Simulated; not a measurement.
The system is armchair MoS2 nanoribbon (N = 8, bare edges).

The cell holds 24 atoms: 8 Mo and 16 S. Cell: a = 18.130 Å, b = 10.120 Å, c = 5.471 Å, α = 90.0°, β = 90.0°, γ = 90.0°. Vacuum lies along a and b. The structure's axis is c.

```xyz
24
Lattice="18.1300 0.0000 0.0000 0.0000 10.1200 0.0000 0.0000 0.0000 5.4715" Properties=species:S:1:pos:R:3
Mo    3.6703    5.0600    0.1184
Mo    6.6743    5.0600    5.4373
Mo    9.8606    5.0600    0.0026
Mo   13.1339    5.0600    0.0465
S     3.4067    6.6155    1.7755
S     3.4067    3.5045    1.7755
S     6.6369    6.5922    1.8298
S     6.6369    3.5278    1.8298
S     9.8517    6.6294    1.8250
S     9.8517    3.4906    1.8250
S    13.0326    6.6587    1.7984
S    13.0326    3.4613    1.7984
Mo    4.9961    5.0600    2.7822
Mo    8.2694    5.0600    2.7384
Mo   11.4557    5.0600    2.7016
Mo   14.4597    5.0600    2.8542
S     5.0974    6.6587    4.5341
S     5.0974    3.4613    4.5341
S     8.2783    6.6294    4.5607
S     8.2783    3.4906    4.5607
S    11.4931    6.5922    4.5655
S    11.4931    3.5278    4.5655
S    14.7233    6.6155    4.5112
S    14.7233    3.5045    4.5112
```

Level of theory: DFT LDA, plane waves, PAW; bands of a perfect wire at the PBE geometry. Settings: cutoff 420 eV, 1×1×11 k-mesh, Fermi-Dirac occupations, smearing width 0.05 eV, PAW set soft 2.

**Question.** Predict the electronic bands.

The 208 valence electrons fill 104 bands exactly, which allows a gap. On this path the gap is direct, 0.48 eV, with the valence top at Γ and the conduction bottom at Γ.

The electronic bands at the labelled points (eV, zero at the Fermi level; v1 is the highest filled band, c1 the lowest empty one):

```tsv
point	v4	v3	v2	v1	c1	c2	c3	c4
Γ	-0.52	-0.51	-0.26	-0.22	0.25	0.31	0.32	0.32
halfway	-0.51	-0.44	-0.38	-0.33	0.29	0.33	0.51	0.56
Z	-0.46	-0.46	-0.38	-0.38	0.34	0.34	0.81	0.81
```

Cost of the run (SCF and bands, LDA, MoS2, 24 atoms, k-mesh 1×1×11, cutoff 420 eV): 82 s of wall time on 4 threads of Intel Xeon Platinum 8559C (Emerald Rapids), shared host.

[Logs are printed without paths, hosts, clocks, repeated set-up lines and the standing remarks that a program may print on its own settings, such as how far it seeks lower states.]

[Hosts, paths, dates, database ids (printed as entryN), source tags and the programs' standing remarks are cut or masked in the printed files.]
